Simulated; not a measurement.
## 1T-CdBr2 monolayer in a perpendicular field

Wanted: the out-of-plane response of the 1T-CdBr2 monolayer. A positive field points along +c.

Calculated with an electronic-structure code; plane-wave DFT, PBE-D3(BJ), built-in PAW, in the first sound run; inputs show where later runs differ.

### Step 1. Starting point

The cell holds 3 atoms: 2 Br and 1 Cd. Its edges and angles: a = 4.070 Å, b = 4.070 Å, c = 35.369 Å, α = 90.0°, β = 90.0°, γ = 120.0°. Vacuum lies along c.

### Step 2. Relaxation

The starting cell is a guess, so the in-plane lattice and the atoms are relaxed first, with the slab cut off from its images along the normal.

Contents of input.yaml:

```yaml
crystal:
  lattice:
    - [4.07, 0.0, 0.0]
    - [-2.035, 3.5247233934, 0.0]
    - [0.0, 0.0, 35.3689727222]
  atoms:
    - { symbol: Br, position: [0.6666666667, 0.3333333333, 0.4693379175] }
    - { symbol: Cd, position: [0.0, 0.0, 0.5] }
    - { symbol: Br, position: [0.3333333333, 0.6666666667, 0.5306620825] }
  periodic: [true, true, false]
kpoints:
  mp_grid: { grid: [12, 12, 1] }
hamiltonian:
  xc: pbe
  dispersion: d3bj
scf:
  occupations: { method: fermi_dirac, width: 0.05 }
  convergence: { dr2_threshold: 1.0e-09 }
relax:
  f_tol: 0.004
  max_steps: 90
  cell: {}
output:
  write_potential: true
  write_density: true
  volumetric_format: npy
```

The run is started by

```console
dft run input.yaml --threads 4 --pin off --max-ram 6144MiB --backend cpu --events-out ev --progress --plain --runs-dir out
```

Numbers of over 12 decimals in the logs are rounded to 6 here.

Log:

```text
Warning: relax.cell: scf.convergence.dr2_threshold = 1e-9 eV is looser than the 2.02587861341e-10 eV advised for a relaxation that steers and ends on the stress (1e-10 eV for each atom of the cell: 3, times the square of relax.cell.stress_2d_tol = 0.05 N/m over 12.2 Å (the atoms' height at the walk's start and 5 Å past either face), 4.109e-2 GPa, over a crystal's default 0.05). What an SCF threshold leaves in a stress goes as its square root, and in the free energy as the threshold itself, and one threshold admits the most on a small cell: [figures from the program's tests cut] Set scf.convergence.dr2_threshold to 2.02587861341e-10 eV or tighter. [rest of the remark cut]
Engine: dft, aarch64-unknown-linux-gnu
Pseudopotentials: kind: paw
Pseudopotential: Br, paw, valence charge 7, recommended cutoff 420 eV (normal), Br.paw
Pseudopotential: Cd, paw, valence charge 20, recommended cutoff 420 eV (normal), Cd.paw
Functional definition: PBE
  parameter kappa = 0.804
  parameter beta = 0.066725
  exchange = pbe_x(kappa = kappa, mu = beta*pi^2/3)
  correlation = pbe_c(beta = beta)
Crystal: 3 atoms, lattice volume = 507.390 Å³
Basis set: ecut = 420 eV, 9875 PW (Γ), exchange–correlation on 60×60×480 points (8 copies of the dense FFT grid, shifted against one another)
Bands: 21, of which v1, the nominal top of the filled ones, is band 17 counted from 1 (16 counted from 0)
Symmetry: 12 space group operations
Space group: P-3m1 (ITA 164), of the structure as read, at distance tolerance 8.0e-5 Å
k-points: 19 of 144
Non-local potential: Br, projectors of the file, l = 0: 2, l = 1: 2, l = 2: 2
Non-local potential: Cd, projectors of the file, l = 0: 3, l = 1: 2, l = 2: 2, l = 3: 1
PAW form: soft (Blöchl's): semilocal exchange-correlation on the pseudo side does not see the compensation charge
PAW one-centre angular grid: Br, 110 points (default); XC on 64 Gauss nodes
PAW one-centre angular grid: Cd, 590 points (default); XC on 64 Gauss nodes
Initial density: superposition of atomic densities (neutral atoms: chi_scale 0, normalization atom), corrected by the library's trained network
Initial wavefunctions: pseudopotential atomic-orbital guess
Functional: x = pbe(κ = 0.804, μ = 0.219515), c = pbe(β = 0.066725)
SCF iter   1: F=—  HF=-13822.673082 eV  |F-HF|=—  |Δ(HF+E_count)|=         —  Δρ=3.73e-4  dr2=3.84e-4  ethr=1.77e-3  ⟨swp⟩=16.7  Hψ=3582  notcnv=0
preconditioner: auto → Resta (q_TF=auto, 1.739 Å⁻¹)  ε∞=1.5  [insulator: Δε(μ)=3.313 eV  Ē_g=12.418 eV  σ=0.050 eV  W_gap=1.00  n_scr=18 (ndim 8)  ℏωp=8.4 eV  f_vac=0.828  D(μ)=0.00/eV (n_scr^D=0)  ε∞_Penn≈1.5  vacuum switching on, ρ_ref=1.1e-2 e/Å³]
SCF iter   2: F=—  HF=-13822.676097 eV  |F-HF|=—  |Δ(HF+E_count)|=   3.01e-3  Δρ=2.77e-4  dr2=2.62e-4  ethr=1.13e-6  ⟨swp⟩=5.2  Hψ=1793  notcnv=0
SCF iter   3: F=—  HF=-13822.676355 eV  |F-HF|=—  |Δ(HF+E_count)|=   2.58e-4  Δρ=1.07e-4  dr2=3.66e-5  ethr=7.70e-7  ⟨swp⟩=2.8  Hψ=812  notcnv=0
SCF iter   4: F=—  HF=-13822.676387 eV  |F-HF|=—  |Δ(HF+E_count)|=   3.24e-5  Δρ=2.15e-5  dr2=2.11e-6  ethr=1.08e-7  ⟨swp⟩=3.0  Hψ=1013  notcnv=0
SCF iter   5: F=—  HF=-13822.676444 eV  |F-HF|=—  |Δ(HF+E_count)|=   5.67e-5  Δρ=1.42e-5  dr2=7.04e-7  ethr=6.19e-9  ⟨swp⟩=3.3  Hψ=872  notcnv=0
SCF iter   6: F=—  HF=-13822.676444 eV  |F-HF|=—  |Δ(HF+E_count)|=   1.15e-7  Δρ=6.03e-6  dr2=1.43e-7  ethr=2.07e-9  ⟨swp⟩=3.1  Hψ=815  notcnv=0
SCF iter   7: F=—  HF=-13822.676444 eV  |F-HF|=—  |Δ(HF+E_count)|=   1.58e-8  Δρ=1.23e-6  dr2=6.96e-9  ethr=4.20e-10  ⟨swp⟩=3.2  Hψ=874  notcnv=0
SCF iter   8: F=-13822.676444 eV  HF=-13822.676444 eV  |F-HF|=6.57e-10  |Δ(HF+E_count)|=   1.60e-9  Δρ=3.36e-7  dr2=4.57e-10  ethr=2.94e-12  ⟨swp⟩=10.1  Hψ=3633  notcnv=0
SCF 1 converged in 8 iterations: F = -13822.676444 eV  dr2 = 4.57e-10
  greatest PAW one-centre occupation: 1.000 electrons in one spin orbital (limit 2), on the Cd atom at site 1 (counted from 0), in its partial waves of l = 0
relax step   1: F+E_penalty+E_count = -13822.67644365 eV  Δ(F+E_penalty+E_count) = +0.000e0 eV  max|allowed force component| = 3.240e0 eV/Å  Δτ_max = 0.0000 Å  P = +9.250 N/m  Ω = 507.390 Å³  fix = [c, alpha, beta]  reactions: c +0.000 N/m  (8 SCF iters, accepted)
Crystal: 3 atoms, lattice volume = 514.317 Å³
Basis set: ecut = 420 eV, 9959 PW (Γ), exchange–correlation on 60×60×480 points (8 copies of the dense FFT grid, shifted against one another)
Initial density: handed on by an earlier stage of this run
Initial wavefunctions: those handed on with the density
iter 1 solved again at ethr=6.86e-5 eV; its pass at ethr=3.10e-3 eV (dr2=2.33e-2 eV) is discarded
SCF iter   1: F=—  HF=-13823.677104 eV  |F-HF|=—  |Δ(HF+E_count)|=         —  Δρ=2.19e-3  dr2=2.21e-2  ethr=6.86e-5  ⟨swp⟩=3.1  Hψ=3362  notcnv=0
preconditioner: auto → Resta (q_TF=auto, 1.735 Å⁻¹)  ε∞=1.5  [insulator: Δε(μ)=3.402 eV  Ē_g=12.069 eV  σ=0.050 eV  W_gap=1.00  n_scr=18 (ndim 8)  ℏωp=8.3 eV  f_vac=0.819  D(μ)=0.00/eV (n_scr^D=0)  ε∞_Penn≈1.5  vacuum switching on, ρ_ref=1.1e-2 e/Å³]
SCF iter   2: F=—  HF=-13823.672372 eV  |F-HF|=—  |Δ(HF+E_count)|=   4.73e-3  Δρ=1.05e-3  dr2=2.97e-3  ethr=6.50e-5  ⟨swp⟩=2.2  Hψ=582  notcnv=0
SCF iter   3: F=—  HF=-13823.672473 eV  |F-HF|=—  |Δ(HF+E_count)|=   1.01e-4  Δρ=3.17e-4  dr2=3.57e-4  ethr=8.75e-6  ⟨swp⟩=2.2  Hψ=653  notcnv=0
SCF iter   4: F=—  HF=-13823.672501 eV  |F-HF|=—  |Δ(HF+E_count)|=   2.76e-5  Δρ=1.14e-4  dr2=6.81e-5  ethr=1.05e-6  ⟨swp⟩=3.4  Hψ=843  notcnv=0
SCF iter   5: F=—  HF=-13823.672475 eV  |F-HF|=—  |Δ(HF+E_count)|=   2.58e-5  Δρ=2.20e-5  dr2=1.56e-6  ethr=2.00e-7  ⟨swp⟩=2.5  Hψ=678  notcnv=0
SCF iter   6: F=—  HF=-13823.672521 eV  |F-HF|=—  |Δ(HF+E_count)|=   4.58e-5  Δρ=4.59e-6  dr2=1.04e-7  ethr=4.59e-9  ⟨swp⟩=3.2  Hψ=847  notcnv=0
SCF iter   7: F=—  HF=-13823.672521 eV  |F-HF|=—  |Δ(HF+E_count)|=   4.53e-8  Δρ=2.19e-6  dr2=3.23e-8  ethr=3.06e-10  ⟨swp⟩=3.2  Hψ=855  notcnv=0
SCF iter   8: F=—  HF=-13823.672521 eV  |F-HF|=—  |Δ(HF+E_count)|=   1.00e-8  Δρ=7.31e-7  dr2=4.09e-9  ethr=9.49e-11  ⟨swp⟩=2.3  Hψ=656  notcnv=0
SCF iter   9: F=-13823.672521 eV  HF=-13823.672521 eV  |F-HF|=7.33e-10  |Δ(HF+E_count)|=   1.58e-9  Δρ=1.18e-7  dr2=1.44e-10  ethr=2.94e-12  ⟨swp⟩=11.8  Hψ=3174  notcnv=0
SCF 2 converged in 9 iterations: F = -13823.672521 eV  dr2 = 1.44e-10
relax step   2: F+E_penalty+E_count = -13823.67252064 eV  Δ(F+E_penalty+E_count) = -9.961e-1 eV  max|allowed force component| = 1.555e0 eV/Å  Δτ_max = 0.1950 Å  P = +3.182 N/m  Ω = 514.317 Å³  energy of the carried Pulay correction = -2.325e-4 eV  fix = [c, alpha, beta]  reactions: c +0.000 N/m  (9 SCF iters, accepted)
[...]
SCF iter   3: F=—  HF=-13824.031190 eV  |F-HF|=—  |Δ(HF+E_count)|=   3.95e-4  Δρ=3.43e-4  dr2=6.82e-4  ethr=1.06e-5  ⟨swp⟩=2.7  Hψ=697  notcnv=0
SCF iter   4: F=—  HF=-13824.031145 eV  |F-HF|=—  |Δ(HF+E_count)|=   4.53e-5  Δρ=7.93e-5  dr2=2.56e-5  ethr=2.01e-6  ⟨swp⟩=3.3  Hψ=763  notcnv=0
SCF iter   5: F=—  HF=-13824.031159 eV  |F-HF|=—  |Δ(HF+E_count)|=   1.42e-5  Δρ=2.79e-5  dr2=2.59e-6  ethr=7.53e-8  ⟨swp⟩=3.0  Hψ=803  notcnv=0
SCF iter   6: F=—  HF=-13824.031193 eV  |F-HF|=—  |Δ(HF+E_count)|=   3.37e-5  Δρ=4.24e-6  dr2=5.78e-8  ethr=7.60e-9  ⟨swp⟩=3.3  Hψ=907  notcnv=0
SCF iter   7: F=—  HF=-13824.031193 eV  |F-HF|=—  |Δ(HF+E_count)|=   5.52e-8  Δρ=1.09e-6  dr2=4.59e-9  ethr=1.70e-10  ⟨swp⟩=3.3  Hψ=912  notcnv=0
SCF iter   8: F=-13824.031193 eV  HF=-13824.031193 eV  |F-HF|=9.66e-10  |Δ(HF+E_count)|=   6.24e-9  Δρ=1.30e-7  dr2=7.56e-11  ethr=2.94e-12  ⟨swp⟩=11.4  Hψ=2998  notcnv=0
SCF 3 converged in 8 iterations: F = -13824.031193 eV  dr2 = 7.56e-11
relax step   3: F+E_penalty+E_count = -13824.03119322 eV  Δ(F+E_penalty+E_count) = -3.587e-1 eV  max|allowed force component| = 4.018e-1 eV/Å  Δτ_max = 0.1966 Å  P = +0.264 N/m  Ω = 507.493 Å³  energy of the carried Pulay correction = -3.479e-6 eV  fix = [c, alpha, beta]  reactions: c +0.000 N/m  (8 SCF iters, accepted)
[...]
relax step   4: F+E_penalty+E_count = -13824.06944846 eV  Δ(F+E_penalty+E_count) = -3.826e-2 eV  max|allowed force component| = 1.886e-2 eV/Å  Δτ_max = 0.0900 Å  P = -0.279 N/m  Ω = 497.360 Å³  energy of the carried Pulay correction = +3.462e-4 eV  fix = [c, alpha, beta]  reactions: c -0.000 N/m  (8 SCF iters, accepted)
[...]
relax step   5: F+E_penalty+E_count = -13824.07144843 eV  Δ(F+E_penalty+E_count) = -2.000e-3 eV  max|allowed force component| = 2.270e-2 eV/Å  Δτ_max = 0.0164 Å  P = -0.213 N/m  Ω = 492.971 Å³  energy of the carried Pulay correction = +5.014e-4 eV  fix = [c, alpha, beta]  reactions: c -0.000 N/m  (7 SCF iters, accepted)
[...]
relax step   6: F+E_penalty+E_count = -13824.07224284 eV  Δ(F+E_penalty+E_count) = -7.944e-4 eV  max|allowed force component| = 1.219e-2 eV/Å  Δτ_max = 0.0004 Å  P = -0.004 N/m  Ω = 489.472 Å³  energy of the carried Pulay correction = +6.267e-4 eV  fix = [c, alpha, beta]  reactions: c -0.000 N/m  (6 SCF iters, accepted)
[...]
relax step   7: F+E_penalty+E_count = -13824.07231639 eV  Δ(F+E_penalty+E_count) = -7.355e-5 eV  max|allowed force component| = 1.370e-4 eV/Å  Δτ_max = 0.0036 Å  P = -0.005 N/m  Ω = 488.803 Å³  energy of the carried Pulay correction = +6.509e-4 eV  fix = [c, alpha, beta]  reactions: c -0.000 N/m  (6 SCF iters, accepted)
Basis set: ecut = 420 eV, 9623 PW (Γ), exchange–correlation on 54×54×480 points (8 copies of the dense FFT grid, shifted against one another)
Initial wavefunctions: pseudopotential atomic-orbital guess (no wavefunctions were taken with the density)
iter 1 solved again at ethr=1.22e-6 eV; its pass at ethr=3.10e-3 eV (dr2=4.15e-4 eV) is discarded
SCF iter   1: F=—  HF=-13824.071664 eV  |F-HF|=—  |Δ(HF+E_count)|=         —  Δρ=2.79e-5  dr2=6.28e-7  ethr=1.22e-6  ⟨swp⟩=5.0  Hψ=5281  notcnv=0
eigensolver tolerance schedule: the retry pair's looser diagonalisation over-reported the residual by 660.65 of it (diagonalisation noise at 0.35 of the residual, at the tolerance the schedule requests for it); recorded, not acted on — ethr = c·dr2/N_el stays at c = 1.0e-1
preconditioner: auto → Resta (q_TF=auto, 1.750 Å⁻¹)  ε∞=1.5  [insulator: Δε(μ)=3.295 eV  Ē_g=11.780 eV  σ=0.050 eV  W_gap=1.00  n_scr=18 (ndim 8)  ℏωp=8.6 eV  f_vac=0.803  D(μ)=0.00/eV (n_scr^D=0)  ε∞_Penn≈1.5  vacuum switching on, ρ_ref=1.0e-2 e/Å³]
SCF iter   2: F=—  HF=-13824.071719 eV  |F-HF|=—  |Δ(HF+E_count)|=   5.46e-5  Δρ=1.25e-5  dr2=1.57e-7  ethr=1.85e-9  ⟨swp⟩=3.6  Hψ=1063  notcnv=0
SCF iter   3: F=—  HF=-13824.071719 eV  |F-HF|=—  |Δ(HF+E_count)|=   1.83e-7  Δρ=3.93e-6  dr2=1.86e-8  ethr=4.63e-10  ⟨swp⟩=2.9  Hψ=703  notcnv=0
SCF iter   4: F=—  HF=-13824.071719 eV  |F-HF|=—  |Δ(HF+E_count)|=   1.22e-8  Δρ=5.38e-7  dr2=1.21e-9  ethr=5.48e-11  ⟨swp⟩=2.5  Hψ=797  notcnv=0
SCF iter   5: F=-13824.071719 eV  HF=-13824.071719 eV  |F-HF|=4.55e-10  |Δ(HF+E_count)|=  6.51e-10  Δρ=2.08e-7  dr2=6.55e-11  ethr=2.94e-12  ⟨swp⟩=17.4  Hψ=3448  notcnv=0
SCF 8 converged in 5 iterations: F = -13824.071719 eV  dr2 = 6.55e-11
relax step   8: F+E_penalty+E_count = -13824.07171879 eV  Δ(F+E_penalty+E_count) = +5.976e-4 eV  max|allowed force component| = 1.806e-4 eV/Å  Δτ_max = 0.0000 Å  P = -0.007 N/m  Ω = 488.803 Å³  fix = [c, alpha, beta]  reactions: c -0.000 N/m  stress off target by 6.90e-3 N/m on what of the cell is left free  SCF on the basis re-selected at this cell (its energy is not comparable with the rows above)  (5 SCF iters)
basis re-selected at this cell: Δ(F+E_penalty+E_count) = +5.976e-4 eV, ΔP = -0.001 N/m vs the last step (what re-selecting the basis moved, of the pressure what is left beyond the Pulay correction that the steps carried, after the strain that the cell walked since its last selection, with what the two solves' SCF thresholds leave and, on support functions, any second-order correction that the steps lacked; it is no measure of the basis error at this ecutwfc). The dense FFT grid was sized anew with the basis: this SCF ran on 27×27×240 points, the steps before it on 30×30×240, so part of this shift can come from that change (see relax.cell in the input reference). [rest of the remark cut]
SCF converged after 5 iterations
Free energy (F): -13824.071719 eV
Harris-Foulkes:  -13824.071719 eV  (|F-HF|=4.55e-10)
Internal energy: -13824.071719 eV  (E = F + TS)
E sigma→0 (E₀):  -13824.071719 eV
Fermi energy:    -5.491060 eV
--- Per-component energies (eV) ---
  E_band       = -953.146728
  E_kinetic    = 770.472315
  E_local      = -61263.576278  (includes V_loc(G=0)·N_el)
  E_nonlocal   = 175.642935
  E_hartree    = 30178.593027
  E_xc         = -704.238297
  E_vxc        = -426.819482  (∫ρ·V_xc dr)
  E_paw        = -8578.337615  (= ΣΔE_a)
  E_vpaw       = -566.051543  (= ΣTr[D̂ρ^β])
  E_aug_tail   = 0.000014  (compensation charges beyond the density's cutoff)
  E_ewald      = 25597.986586
  E_disp       = -0.614404  (pairwise vdW)
  E_smearing   = -0.000000  (= −TS)
  E_closure    = -0.000000  (closes the sum)
  Σ components = -13824.071719   (vs F -13824.071719, Δ=0.00e0)
--- Forces (eV/Å), atoms counted from 1 ---
  atom   1  Br    -0.00000000     0.00000000    -0.00018056
  atom   2  Cd     0.00000000     0.00000000     0.00000000
  atom   3  Br    -0.00000000    -0.00000000     0.00018056
  max |Σ_I F_I| component: 3.70e-17 eV/Å
--- 2D stress c σ (N/m, compression-positive) ---
       -0.006895      -0.000000      -0.000000
       -0.000000      -0.006895      -0.000000
       -0.000000      -0.000000      -0.000000
  P = ½ c Tr σ = -0.0069 N/m
--- Band table (eV; the first three rows and the last of 19) ---
  k-point 0: bands = [... 13 lower, -7.6034, -7.6034, -7.2059, -7.2059, -3.9104, -1.8213 (-1.8213°), -0.3271, -0.2453]
  k-point 1: bands = [... 13 lower, -7.8204, -7.6717, -7.3881, -7.2129, -3.6964, -1.5474 (-1.5474°), -0.2538, -0.2377]
  k-point 2: bands = [... 13 lower, -7.8865, -7.8483, -7.7708, -7.2361, -3.2660, -1.0270 (-1.0270°), -0.2689, -0.0337]
  k-point 18: bands = [... 13 lower, -9.3202, -9.0245, -7.6489, -7.6489, -2.8410, 0.2166, 0.2166, 1.9081]
  ° read free of the cell's end (the report's vacuum.weakly_bound_levels)
--- Relaxed structure (7 steps of the walk, 7 accepted, 1 SCFs on fresh bases) ---
  F+E_penalty+E_count = -13824.07171879 eV   max|allowed force component| = 1.806e-4 eV/Å   (the final SCF, on the basis selected at the relaxed cell)
  cell:  # Å, volume = 488.8028 Å³
    - [3.994756, 0.0, 0]
    - [-1.997378, 3.459560, 0]
    - [0, 0, 35.3689727222]
  atoms:
    - { symbol: Br, position: [0.666667, 0.333333, 0.455145] }
    - { symbol: Cd, position: [0, 0, 0.5] }
    - { symbol: Br, position: [0.333333, 0.666667, 0.544855] }
```

It took 24 s on 4 threads of Arm Neoverse V1, shared host; peak memory 0.82 GiB.

Relaxation path:

```csv
step,energy less that of the first step (eV),largest force component (eV/Å),volume (Å³)
1,0.0000,3.2402,507.39
2,-0.9961,1.5551,514.32
3,-1.3547,0.4018,507.49
4,-1.3930,0.0189,497.36
5,-1.3950,0.0227,492.97
6,-1.3958,0.0122,489.47
7,-1.3959,0.0001,488.80
8*,-1.3953,0.0002,488.80
```

Relaxation steps marked * repeat the geometry before them on a plane-wave basis chosen anew for their cell, so energy and pressure can jump there.

The run keeps the 12 symmetry operations that it works with, so distortions that break them were not tested.

```csv
cell as run,before,after,change
a (Å),4.070,3.995,-1.8 %
b (Å),4.070,3.995,-1.8 %
```

The atoms that moved most (Å, along periodic axes as changes of fractional coordinates times the final cell, across vacuum about the mean position):

```csv
atom,dx,dy,dz,length
Br1,0.000,0.000,-0.502,0.502
Br3,0.000,0.000,0.502,0.502
```

Final coordinates:

```xyz
3
Lattice="3.9948 0.0000 0.0000 -1.9974 3.4596 0.0000 0.0000 0.0000 35.3690" Properties=species:S:1:pos:R:3
Br    1.9974    1.1532   16.0980
Cd    0.0000    0.0000   17.6845
Br    0.0000    2.3064   19.2710
```

This step gave:

```yaml
gap_on_the_k_mesh: 3.295 eV
```

The lattice constant a goes from 4.070 to 3.995 Å.

(Part 1 of 3 ends here.)

[Logs are printed without paths, hosts, clocks, repeated set-up lines and the standing remarks that a program may print on its own settings, such as how far it seeks lower states.]

[Hosts, paths, dates, database ids (printed as entryN), source tags and the programs' standing remarks are cut or masked in the printed files.]

[Maps of the electrostatic potential energy from the program leave out the sawtooth potential of an applied field or a dipole correction, so their vacuum need not be flat; planar profiles and work functions include it.]
